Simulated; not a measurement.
The crystal is Hf2CO2/Hf2CO2 (MXene multilayer).

The cell holds 10 atoms: 2 C, 4 Hf and 4 O. Cell: a = 3.297 Å, b = 3.297 Å, c = 44.800 Å, α = 90.0°, β = 90.0°, γ = 120.0°. Regions: layer 1 (Hf2CO2), 5 atoms (1 C, 2 Hf and 2 O); layer 2 (Hf2CO2), 5 atoms (1 C, 2 Hf and 2 O). Vacuum lies along c.

```xyz
10
Lattice="3.2974 0.0000 0.0000 -1.6487 2.8557 0.0000 0.0000 0.0000 44.8000" Properties=species:S:1:pos:R:3
C     0.0000    0.0000   19.2955
Hf    0.0000    1.9038   20.6681
Hf    1.6487    0.9519   17.9258
O     1.6487    0.9519   21.5392
O     0.0000    1.9038   17.0050
C     0.0000    0.0000   25.5045
Hf    0.0000    1.9038   26.8742
Hf    1.6487    0.9519   24.1319
O     1.6487    0.9519   27.7950
O     0.0000    1.9038   23.2608
```

The structure was relaxed with PBE-D3(BJ). At the settings of the band run the largest force is still 0.10 eV/Å. The runs that relaxed it are not among those shown. Spin-orbit coupling is left out unless a run names it.

Gaps computed with an electronic-structure code without a self-energy: PBE 0.77 eV, PBE+SOC 0.73 eV and HSE06 1.54 eV.

Q: What gap should G0W0 on PBE give (6×6×1 mesh, 338 empty bands, screening to 50 eV, PAW set soft_1 files)?

About 1.36 eV: on its mesh the run moves the gap from 0.77 eV by +0.59 eV. Among the scalar-relativistic levels given, HSE06 is nearest (+0.18 eV). Spin-orbit coupling is not in that value; its −0.04 eV at the PBE level would bring it to about 1.32 eV. Bands and cutoff are finite, so the gap is not at the basis limit. The miss can reach some tenths of an eV and take either sign; the mesh is an error of its own. The mesh in the plane is coarse for a sheet; gap and any exciton binding can still move on denser ones. The many-body steps are scalar-relativistic: spin-orbit coupling is not in them.

Measured cost of this study's runs, whether or not they are used above (Hf2CO2, cutoff 420 eV), on shared hosts:

| run | level | atoms | k-mesh | empty bands | screening cutoff | frequencies | hardware | wall time |
| --- | --- | --- | --- | --- | --- | --- | --- | --- |
| SCF and bands | PBE | 5 | 6×6×1 | – | – | – | 8 threads of Arm Neoverse V1 | 4.5 s |
| G0W0 | PBE | 5 | 6×6×1 | 240 | 50 eV | contour deformation | 8 threads of Arm Neoverse V1 | 40 s |
| SCF and bands | HSE06 | 5 | 6×6×1 | – | – | – | 8 threads of Arm Neoverse V1 | 43 s |
| SCF and bands | PBE, spin-orbit | 5 | 6×6×1 | – | – | – | 8 threads of Arm Neoverse V1 | 14 s |
| G0W0 | PBE | 5 | 6×6×1 | 100 | 28 eV | contour deformation | 8 threads of Arm Neoverse V1 | 17 s |
| cell relaxation | PBE-D3(BJ) | 10 | 9×9×1 | – | – | – | 8 threads of Arm Neoverse V1 | 89 s |
| SCF and bands | PBE | 10 | 6×6×1 | – | – | – | 8 threads of Arm Neoverse V1 | 9.4 s |
| SCF | PBE | 10 | 12×12×1 | – | – | – | 8 threads of Arm Neoverse V1 | 16 s |
| G0W0 | PBE | 10 | 6×6×1 | 338 | 50 eV | contour deformation | 8 threads of Arm Neoverse V1 | 2.8 min |
| SCF and bands | HSE06 | 10 | 6×6×1 | – | – | – | 8 threads of Arm Neoverse V1 | 1.9 min |
| SCF and bands | PBE, spin-orbit | 10 | 6×6×1 | – | – | – | 8 threads of Arm Neoverse V1 | 57 s |
| G0W0 | PBE | 10 | 6×6×1 | 141 | 28 eV | contour deformation | 8 threads of Arm Neoverse V1 | 67 s |
| cell relaxation | PBE-D3(BJ) | 5 | 9×9×1 | – | – | – | 4 threads of Arm Neoverse V2 | 21 s |

[Paths, hosts, dates, memory and timing lines, banners, echoed tables and standing remarks are left out of the program output.]

[Logs are printed without paths, hosts, clocks, repeated set-up lines and the standing remarks that a program may print on its own settings, such as how far it seeks lower states.]

[Runs of the session that timed out or met a known fault of the program may be left out.]

[Cells called generated may have been cut or substituted from an entry of the Crystallography Open Database or the Materials Project.]

[Hosts, paths, dates, database ids (printed as entryN), source tags and the programs' standing remarks are cut or masked in the printed files.]
